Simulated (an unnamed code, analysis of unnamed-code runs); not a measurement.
# Preparing AlN (P6_3mc) as a host crystal, part 3 of 3

Aim: the runs on the perfect crystal AlN (P6_3mc) that a defect calculation needs first.

unnamed code; plane-wave PAW DFT, PBEsol; relaxation of the defect-free supercell from its symmetric sites (the session's first sound run).

So far: Set-up; Defect free supercell relaxed from its symmetric sites; Defect free supercell relaxed from displaced atoms.

## Step 3: Defect free supercell relaxed from displaced atoms (continued)

Level of this step: plane-wave PAW DFT, PBEsol; relaxation of the defect-free supercell from random displacements, a test of the host's stability (unnamed code).

Step by step:

| step | energy less that of the first step (eV) | largest force component (eV/Å) |
| --- | --- | --- |
| 1 | 0.0000 | 4.0868 |
| 2 | -4.6393 | 1.9960 |
| 3 | -6.8422 | 0.0247 |
| 4 | -6.8422 | 0.0247 |
| 5 | -6.8427 | 0.0005 |

The relaxation ends 71 meV an atom lower than the displaced start, with a largest force component of 4.7e-4 eV/Å.

## Step 4: What came out

```
supercell relaxed in its symmetry less the displaced and relaxed one : 0.000 eV
```

In words: The energy fell by 6.843 eV from the randomly displaced start; the atoms end within 0.005 Å of the sites as typed, once the mean shift is taken out. The displaced cell ends within 0.01 eV of the symmetric one relaxed in its symmetry, so no lower structure shows in this supercell. All at zero temperature.

Measured cost of the runs behind these results (unnamed code, relaxation of atoms, PBEsol, AlN, 96 atoms, k-mesh 1×1×1, cutoff 420 eV): 2 runs, 7 to 22 s each, on 4 threads of Arm Neoverse V2, shared host.

[Logs are printed without paths, hosts, clocks, repeated set-up lines and the standing remarks that a program may print on its own settings, such as how far it seeks lower states.]

[Hosts, paths, dates, database ids (printed as entryN), source tags and the programs' standing remarks are cut or masked in the printed files.]

[Runs of the host that timed out are not shown.]

[For some hosts the program warned that the k-mesh of the response run may be too coarse for force constants and the static dielectric constant; such warnings are not always shown.]
